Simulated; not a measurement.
# Simulated STM of Au(531), part 3 of 3

Wanted: filled- and empty-state images of Au(531).

Plane-wave DFT, r2SCAN, built-in PAW (the session's first sound run).

So far, work function, upper face (eV): step 2 (relaxation) 4.96; step 3 (band densities for the images) 4.88.

**4. Another functional: hamiltonian.xc = "lda"**

This step: plane-wave DFT, LDA, built-in PAW; Tersoff-Hamann images, but for the change named below.

The geometry is kept and the functional is LDA; other changes against the main runs: but for the change named below files and cutoff 500 → 420.

Input file input.yaml:

```yaml
crystal:
  lattice:
    - [4.99695908, 0.0, 0.0]
    - [-0.83282651, 4.92706809, 0.0]
    - [0.0, 0.0, 23.8964587186]
  atoms:
    - { symbol: Au, position: [0.77142857, 0.62857143, 0.3557012401] }
    - { symbol: Au, position: [0.02857143, 0.17142857, 0.3845609921] }
    - { symbol: Au, position: [0.28571429, 0.71428571, 0.4134207441] }
    - { symbol: Au, position: [0.5373545612, 0.2552854578, 0.4385937099] }
    - { symbol: Au, position: [0.7980558375, 0.8002487337, 0.4725442637] }
    - { symbol: Au, position: [0.0533219632, 0.341134963, 0.502477488] }
    - { symbol: Au, position: [0.3173793322, 0.8912367574, 0.5283110069] }
    - { symbol: Au, position: [0.580932349, 0.4473948137, 0.5625752472] }
    - { symbol: Au, position: [0.8119185522, 0.9798634791, 0.5962207863] }
    - { symbol: Au, position: [0.0860176546, 0.5282075193, 0.6191362904] }
    - { symbol: Au, position: [0.3231956001, 0.0677865427, 0.6395769012] }
kpoints:
  mp_grid: { grid: [12, 12, 1] }
hamiltonian:
  xc: lda
scf:
  occupations: { method: fermi_dirac, width: 0.05 }
  convergence: { dr2_threshold: 1.0e-09 }
  n_extra_bands: 23
efield:
  axis: 3
  dipole_correction: true
  ramp_position: 0.97
  ramp_width: 0.06
output:
  band_densities: [{ e_range: [-0.7, 0] }, { e_range: [0, 0.7] }]
  write_potential: true
  write_density: true
  volumetric_format: npy
```

On the command line:

```bash
dft run input.yaml --threads 4 --pin off --max-ram 12288MiB --backend cpu --events-out ev --progress --plain --runs-dir out
```

Numbers of over 12 decimals in the logs are rounded to 6 here.

Log:

```text
[...]
Crystal: 11 atoms, lattice volume = 588.339 Å³
Basis set: ecut = 420 eV, 11545 PW (Γ)
Bands: 128, of which v1, the nominal top of the filled ones, is band 105 counted from 1 (104 counted from 0)
Symmetry: 1 space group operations
[...]
k-points: 74 of 144 (time reversal used)
[...]
SCF iter   1: F=—  HF=-141509.723675 eV  |F-HF|=—  |Δ(HF+E_count)|=         —  Δρ=4.93e-3  dr2=2.36e-1  ethr=1.77e-3  p=-0.006 e·Å  D=-1.89e-3 V/Å  ΔV_dip=0.05 eV  dr2_dipole=1.56e-5  V_vac-E_F(+/−)=4.99/4.95 eV  ⟨swp⟩=7.8  Hψ=41080  notcnv=0  defer=629
[...]
SCF iter  10: F=-141509.700768 eV  HF=-141509.700768 eV  |F-HF|=5.24e-10  |Δ(HF+E_count)|=   1.69e-9  Δρ=1.01e-7  dr2=5.60e-11  ethr=1.00e-12  p=-0.006 e·Å  D=-1.88e-3 V/Å  ΔV_dip=0.04 eV  dr2_dipole=2.93e-12  V_vac-E_F(+/−)=5.29/5.25 eV  ⟨swp⟩=3.0  Hψ=20554  notcnv=0
SCF 1 converged in 10 iterations: F = -141509.700768 eV  dr2 = 5.60e-11
[...]
SCF converged after 10 iterations
Free energy (F): -141509.700768 eV
[...]
Internal energy: -141509.669038 eV  (E = F + TS)
E sigma→0 (E₀):  -141509.684903 eV
Entropy (-TS):   -0.031730 eV (-2.885 meV/atom)
Fermi energy:    2.789163 eV
Dipole field:    D = -0.001876 V/Å  (p = -0.006101 e·Å, saw-weighted, corrected)
Work function:   Φ+ = 5.2916 eV   Φ− = 5.2468 eV
[...]
--- Band table (eV; the first three rows and the last of 74) ---
  k-point 0: bands = [... 101 lower, 1.1767, 2.7682, 3.2373, 4.2188, 4.3972, 4.4512, 5.0092, 5.2021, ... 19 higher]
  k-point 1: bands = [... 101 lower, 1.1910, 2.6295, 2.9080, 4.0184, 4.2267, 4.5131, 5.0110, 5.2403, ... 19 higher]
  k-point 2: bands = [... 101 lower, 1.2564, 1.8766, 2.9925, 3.2770, 4.0885, 4.6151, 4.9116, 5.2412, ... 19 higher]
  k-point 73: bands = [... 101 lower, 1.4541, 1.5865, 1.6603, 1.7872, 1.9756, 2.7523, 3.2771, 3.5641, ... 19 higher]
--- Band densities, each state counted as filled ---
  window                                       electrons  max residual (eV)  cut levels
  e_range: [-0.7, 0]                            2.194444             2.5e-6           0
  e_range: [0, 0.7]                             2.986111             1.9e-4           0
```

The job ended after 5.1 min (4 threads of Arm Neoverse V1, shared host; peak memory 5.4 GiB; 20 min of CPU time).

This step gave:

```
energy at zero smearing        : -141509.6849 eV
work function, upper face      : 5.292 eV
work function, lower face      : 5.247 eV
dipole along the normal        : -0.006101 e·Å
decay constant at -0.7 V       : 1.280 Å⁻¹
decay constant at +0.7 V       : 1.177 Å⁻¹
step between the vacuum levels : 0.04484 eV
```

Tip height over the top atom over a1 and a2. Constant current at the density 1.177e-05 e/Å^3, sample bias -0.7 V.

Ten even steps from '_' (3.19 Å) to '@' (3.71 Å):
```
**##%%@@@@@@@@%%##**++==--::::--==++
**##%%%%%%%%%%####++==--::::::::--++
++**####%%%%##****==--::......::--==
++**########****++--::..____..::--==
++**********++++==::..______..::--==
++++******++++==--::..______..::--==
++++******++====--..________..::--==
++++******++====--::..______..::--==
++++******++++==--::::......::::--==
++************++==----::::::::--====
++****######****++++==----::----====
++**############****++==--------==++
****##%%%%%%%%%%##****++==------==++
**##%%%%@@@@@@%%%%##**++====--====++
**##%%@@@@@@@@@@%%##**++====--====++
**##%%@@@@@@@@@@%%%%##++====----==++
**##%%@@@@@@@@@@%%##**++==------==++
**##%%@@@@@@@@@@%%##**++==------==++
```
Columns: a1 from 0 to 0.944; rows upwards: a2 from 0 to 0.944.

Tip height over the top atom over a1 and a2. Constant current at the density 5.110e-05 e/Å^3, sample bias +0.7 V.

Values in Å, 12 rows by 16 columns, each cell a mean:
```
3.55 3.63 3.68 3.71 3.73 3.72 3.69 3.64 3.56 3.48 3.39 3.32 3.30 3.32 3.38 3.46
3.52 3.58 3.63 3.66 3.67 3.66 3.62 3.56 3.48 3.39 3.31 3.25 3.24 3.27 3.34 3.43
3.46 3.52 3.56 3.58 3.58 3.56 3.51 3.45 3.36 3.28 3.20 3.16 3.17 3.22 3.29 3.38
3.42 3.47 3.50 3.52 3.51 3.48 3.43 3.37 3.28 3.20 3.14 3.11 3.13 3.19 3.26 3.34
3.38 3.43 3.46 3.47 3.46 3.43 3.39 3.33 3.25 3.18 3.12 3.10 3.12 3.18 3.25 3.32
3.38 3.42 3.45 3.47 3.47 3.45 3.41 3.36 3.29 3.23 3.17 3.15 3.16 3.20 3.25 3.32
3.40 3.45 3.49 3.52 3.53 3.52 3.50 3.46 3.40 3.34 3.28 3.23 3.22 3.24 3.28 3.34
3.44 3.50 3.55 3.58 3.60 3.60 3.58 3.55 3.49 3.43 3.36 3.31 3.28 3.28 3.32 3.37
3.50 3.56 3.62 3.66 3.69 3.69 3.68 3.64 3.59 3.52 3.44 3.38 3.33 3.33 3.36 3.42
3.54 3.61 3.67 3.71 3.74 3.74 3.73 3.69 3.63 3.56 3.48 3.41 3.36 3.35 3.39 3.45
3.57 3.64 3.71 3.75 3.77 3.77 3.75 3.71 3.65 3.57 3.49 3.41 3.37 3.37 3.41 3.48
3.58 3.65 3.71 3.75 3.77 3.77 3.74 3.70 3.63 3.55 3.46 3.39 3.35 3.35 3.41 3.48
```
Columns: a1 from 0 to 0.944; rows upwards: a2 from 0 to 0.944.

The work function comes to 5.29 eV, +0.41 eV from the first level.

**5. Another functional: hamiltonian.xc = "pbe"**

This step: plane-wave DFT, PBE, built-in PAW; Tersoff-Hamann images, but for the change named below.

The geometry is kept and the functional is PBE; other changes against the main runs: but for the change named below files and cutoff 500 → 420.

Edit input.yaml of step 4 so:

```diff
@@ -20,3 +20,3 @@
 hamiltonian:
-  xc: lda
+  xc: pbe
 scf:
```

Log:

```text
[...]
Crystal: 11 atoms, lattice volume = 588.339 Å³
Basis set: ecut = 420 eV, 11545 PW (Γ)
Bands: 128, of which v1, the nominal top of the filled ones, is band 105 counted from 1 (104 counted from 0)
Symmetry: 1 space group operations
[...]
k-points: 74 of 144 (time reversal used)
[...]
SCF iter   1: F=—  HF=-144639.688857 eV  |F-HF|=—  |Δ(HF+E_count)|=         —  Δρ=1.97e-3  dr2=1.47e-1  ethr=1.77e-3  p=-0.006 e·Å  D=-1.89e-3 V/Å  ΔV_dip=0.05 eV  dr2_dipole=3.48e-6  V_vac-E_F(+/−)=4.62/4.58 eV  ⟨swp⟩=7.2  Hψ=39129  notcnv=0  defer=594
[...]
SCF iter   9: F=-144639.708622 eV  HF=-144639.708622 eV  |F-HF|=1.40e-9  |Δ(HF+E_count)|=   7.16e-9  Δρ=3.15e-7  dr2=5.73e-10  ethr=1.00e-12  p=-0.005 e·Å  D=-1.69e-3 V/Å  ΔV_dip=0.04 eV  dr2_dipole=1.16e-11  V_vac-E_F(+/−)=4.88/4.84 eV  ⟨swp⟩=16.8  Hψ=41685  notcnv=0
SCF 1 converged in 9 iterations: F = -144639.708622 eV  dr2 = 5.73e-10
[...]
SCF converged after 9 iterations
Free energy (F): -144639.708622 eV
[...]
Internal energy: -144639.677313 eV  (E = F + TS)
E sigma→0 (E₀):  -144639.692967 eV
Entropy (-TS):   -0.031309 eV (-2.846 meV/atom)
Fermi energy:    3.204189 eV
Dipole field:    D = -0.001686 V/Å  (p = -0.005483 e·Å, saw-weighted, corrected)
Work function:   Φ+ = 4.8785 eV   Φ− = 4.8382 eV
[...]
--- Band table (eV; the first three rows and the last of 74) ---
  k-point 0: bands = [... 101 lower, 1.5497, 3.1794, 3.6603, 4.6463, 4.8289, 4.8807, 5.4321, 5.6490, ... 19 higher]
  k-point 1: bands = [... 101 lower, 1.5657, 3.0465, 3.3221, 4.4458, 4.6538, 4.9451, 5.4396, 5.6810, ... 19 higher]
  k-point 2: bands = [... 101 lower, 1.6370, 2.2844, 3.4058, 3.6970, 4.5116, 5.0504, 5.3482, 5.6761, ... 19 higher]
  k-point 73: bands = [... 101 lower, 1.8309, 1.9815, 2.0513, 2.1791, 2.3804, 3.1740, 3.7060, 3.9931, ... 19 higher]
--- Band densities, each state counted as filled ---
  window                                       electrons  max residual (eV)  cut levels
  e_range: [-0.7, 0]                            2.194444             3.7e-6           0
  e_range: [0, 0.7]                             2.958333             1.2e-4           0
```

It took 4.5 min on 4 threads; peak memory 5.4 GiB.

This step gave:

- energy at zero smearing: -144639.6930 eV
- work function, upper face: 4.878 eV
- work function, lower face: 4.838 eV
- dipole along the normal: -0.005483 e·Å
- decay constant at -0.7 V: 1.223 Å⁻¹
- decay constant at +0.7 V: 1.118 Å⁻¹
- step between the vacuum levels: 0.04030 eV

Tip height over the top atom over a1 and a2. Constant current at the density 1.478e-05 e/Å^3, sample bias -0.7 V.

Ten even steps from '0' (3.19 Å) to '9' (3.72 Å):
```
678999987654322345
678888877643222235
567788766532111234
567777665321001234
566666554210001234
556666543210001234
556665443100001234
556665543210001234
556665543221112234
566666654332222344
566777665543323344
567777776654333345
667888887665433345
678899988765443445
678999998776543445
678999998876543445
678999998765433345
678999998765433345
```
Columns: a1 from 0 to 0.944; rows upwards: a2 from 0 to 0.944.

Tip height over the top atom over a1 and a2. Constant current at the density 6.555e-05 e/Å^3, sample bias +0.7 V.

Ten even steps from '_' (3.08 Å) to '@' (3.79 Å):
```
**##%%@@@@@@@@%%%%##**++==------==++
**##%%%%%%%%%%%%##**++==--::::--==++
++**##%%%%%%####**++==--::..::::--==
++****######****++==--::......::--==
==++**********++==--::..______..::--
==++++++++++++==--::..________..::--
====++++++++====--::..________..::--
====++++++++====--::..________..::--
====++++++++++====--::....__....::--
==++++++****++++====--::......::::--
==++**************++==--::::::::----
++++**##########****++==----::::--==
++**####%%%%%%%%####**++==--------==
**####%%%%@@@@%%%%##**++====----==++
**##%%@@@@@@@@@@%%%%##**++==----==++
**##%%@@@@@@@@@@@@%%##**++==--====++
**##%%@@@@@@@@@@%%%%##**++==--====++
**##%%@@@@@@@@@@%%##**++==------==++
```
Columns: a1 from 0 to 0.944; rows upwards: a2 from 0 to 0.944.

The work function comes to 4.88 eV, -0.00 eV from the first level.

**6. Varying the input**

This step: plane-wave DFT, r2SCAN, built-in PAW; Tersoff-Hamann images.

A run with a changed input: it repeats the earlier run that gave the images with kpoints.mp_grid.grid from [12, 12, 1] to [3, 3, 1]; its output block differs too.

Edit input.yaml of step 5 so:

```diff
@@ -18,5 +18,5 @@
 kpoints:
-  mp_grid: { grid: [12, 12, 1] }
+  mp_grid: { grid: [3, 3, 1] }
 hamiltonian:
-  xc: pbe
+  xc: r2scan
 scf:
```

Log:

```text
[...]
Crystal: 11 atoms, lattice volume = 588.339 Å³
Basis set: ecut = 500 eV, 14881 PW (Γ), exchange–correlation on 160×160×720 points (64 copies of the dense FFT grid, shifted against one another)
Bands: 128, of which v1, the nominal top of the filled ones, is band 105 counted from 1 (104 counted from 0)
Symmetry: 1 space group operations
[...]
k-points: 5 of 9 (time reversal used)
[...]
SCF iter   1: F=—  HF=-144795.476706 eV  |F-HF|=—  |Δ(HF+E_count)|=         —  Δρ=8.91e-3  dr2=5.43e-1  dr2_τ=4.10e-2  ethr=1.77e-3  p=-0.006 e·Å  D=-1.89e-3 V/Å  ΔV_dip=0.05 eV  dr2_dipole=1.42e-3  V_vac-E_F(+/−)=4.88/4.83 eV  ⟨swp⟩=7.2  Hψ=2654  notcnv=0  defer=43
[...]
SCF iter  13: F=-144795.421586 eV  HF=-144795.421586 eV  |F-HF|=2.91e-10  |Δ(HF+E_count)|=  2.91e-10  Δρ=3.95e-8  dr2=1.24e-10  dr2_τ=1.17e-12  ethr=1.00e-12  p=-0.009 e·Å  D=-2.62e-3 V/Å  ΔV_dip=0.06 eV  dr2_dipole=5.29e-11  V_vac-E_F(+/−)=4.93/4.86 eV  ⟨swp⟩=4.6  Hψ=1627  notcnv=0
SCF 1 converged in 13 iterations: F = -144795.421586 eV  dr2 = 1.24e-10
[...]
SCF converged after 13 iterations
[...]
Free energy (F): -144795.421586 eV
[...]
Internal energy: -144795.393688 eV  (E = F + TS)
E sigma→0 (E₀):  -144795.407637 eV
Entropy (-TS):   -0.027898 eV (-2.536 meV/atom)
Fermi energy:    3.122856 eV
Dipole field:    D = -0.002630 V/Å  (p = -0.008552 e·Å, saw-weighted, corrected)
Work function:   Φ+ = 4.9274 eV   Φ− = 4.8646 eV
[...]
--- Band table (eV; the first three rows and the last of 5) ---
  k-point 0: bands = [... 101 lower, 1.3364, 3.1378, 3.7243, 4.6547, 4.8502, 4.8917, 5.4775, 5.7118, ... 19 higher]
  k-point 1: bands = [... 101 lower, 1.2876, 1.8333, 2.0982, 3.7906, 4.1652, 4.3041, 5.4752, 5.6959, ... 19 higher]
  k-point 2: bands = [... 101 lower, 1.3415, 1.6547, 2.4387, 3.8409, 4.2410, 4.7317, 5.4886, 5.9262, ... 19 higher]
  k-point 4: bands = [... 101 lower, 1.5456, 1.9832, 2.3961, 3.0221, 3.2037, 3.4003, 4.1871, 4.5293, ... 19 higher]
--- Band densities, each state counted as filled ---
  window                                       electrons  max residual (eV)  cut levels
  e_range: [-0.7, 0]                            1.333333             1.3e-6           0
  e_range: [0, 0.7]                             1.777778             7.3e-6           0
```

Wall time 55 s (4 threads); peak memory 2.7 GiB.

```tsv
quantity	this run	earlier run	difference
work function, upper face (eV)	4.927	4.879	0.049
work function, lower face (eV)	4.865	4.833	0.032
dipole along the normal (e·Å)	-0.008552	-0.006200	-0.0024
decay constant at -0.7 V (Å⁻¹)	1.316	1.237	0.079
corrugation at -0.7 V, setpoint from 3.5 Å (Å)	0.3599	0.4982	-0.14
decay constant at +0.7 V (Å⁻¹)	1.135	1.135	3.1e-4
corrugation at +0.7 V, setpoint from 3.5 Å (Å)	0.7829	0.6334	0.15
```

What moves beyond 0.01 in its unit (for the dipole 0.5 % and 5e-5 e·Å, for corrugations under 0.1 Å a tenth of their size): dipole along the normal (-0.00235 e·Å), corrugation at +0.7 V, setpoint from 3.5 Å (+0.149 Å), corrugation at -0.7 V, setpoint from 3.5 Å (-0.138 Å), decay constant at -0.7 V (+0.0788 Å⁻¹) and work function, upper face (+0.0488 eV), among others.

The change shows in the results, which are not taken further.

**7. The same run with other settings**

Another changed input: it repeats the earlier run that gave the images with total_charge to -1; its output block differs too.

Edit input.yaml of step 6 so:

```diff
@@ -18,3 +18,3 @@
 kpoints:
-  mp_grid: { grid: [3, 3, 1] }
+  mp_grid: { grid: [12, 12, 1] }
 hamiltonian:
@@ -35 +35,2 @@
   volumetric_format: npy
+total_charge: -1
```

Log:

```text
Error: efield: with total_charge ≠ 0 without external_charges — the saw-weighted dipole of a charged cell depends on the ramp position (the isolated-slab reference a dipole correction restores does not exist for a charged slab), so the field energy is ill-defined under the jellium convention; neutralise the cell or drop the efield: block, which crystal.periodic lets a charged slab do
```

Wall time 0.02 s (4 threads); peak memory 0.023 GiB.

The input was rejected at the start.

The program's message: “Error: efield: with total_charge ≠ 0 without external_charges — the saw-weighted dipole of a charged cell depends on the ramp position (the isolated-slab reference a dipole correction restores does no …”

**8. Outcome**

```yaml
work_function: 4.88 eV
filled_states_sample_bias_minus_0p2_v_setpoint_the_mean_density_at_3p5_a: corrugation 0.56 Å, highest over Au
filled_states_sample_bias_minus_0p7_v_setpoint_the_mean_density_at_3p5_a: corrugation 0.50 Å, highest over Au
filled_states_sample_bias_minus_1p5_v_setpoint_the_mean_density_at_3p5_a: corrugation 0.52 Å, highest over Au
empty_states_sample_bias_plus_0p2_v_setpoint_the_mean_density_at_3p5_a: corrugation 0.64 Å, highest over Au
empty_states_sample_bias_plus_0p7_v_setpoint_the_mean_density_at_3p5_a: corrugation 0.63 Å, highest over Au
empty_states_sample_bias_plus_1p5_v_setpoint_the_mean_density_at_3p5_a: corrugation 0.68 Å, highest over Au
```

The bright spots lie over Au in the filled states and over Au in the empty states, with corrugations from 0.50 to 0.68 Å. Between 3 and 5 Å the density falls as exp(−2κz) with κ from 1.13 to 1.29 Å⁻¹, so the current drops by a factor of 9.5 to 13 per ångström. On this stepped face the corrugation is mostly the profile of the step. The Tersoff-Hamann model takes an s-wave tip and leaves out forces between tip and sample. The in-plane cell was held at the value typed in, not relaxed. Spin-orbit coupling is left out, which matters for the bands of elements this heavy.

[Logs are printed without paths, hosts, clocks, repeated set-up lines and the standing remarks that a program may print on its own settings, such as how far it seeks lower states.]

[Hosts, paths, dates, database ids (printed as entryN), source tags and the programs' standing remarks are cut or masked in the printed files.]
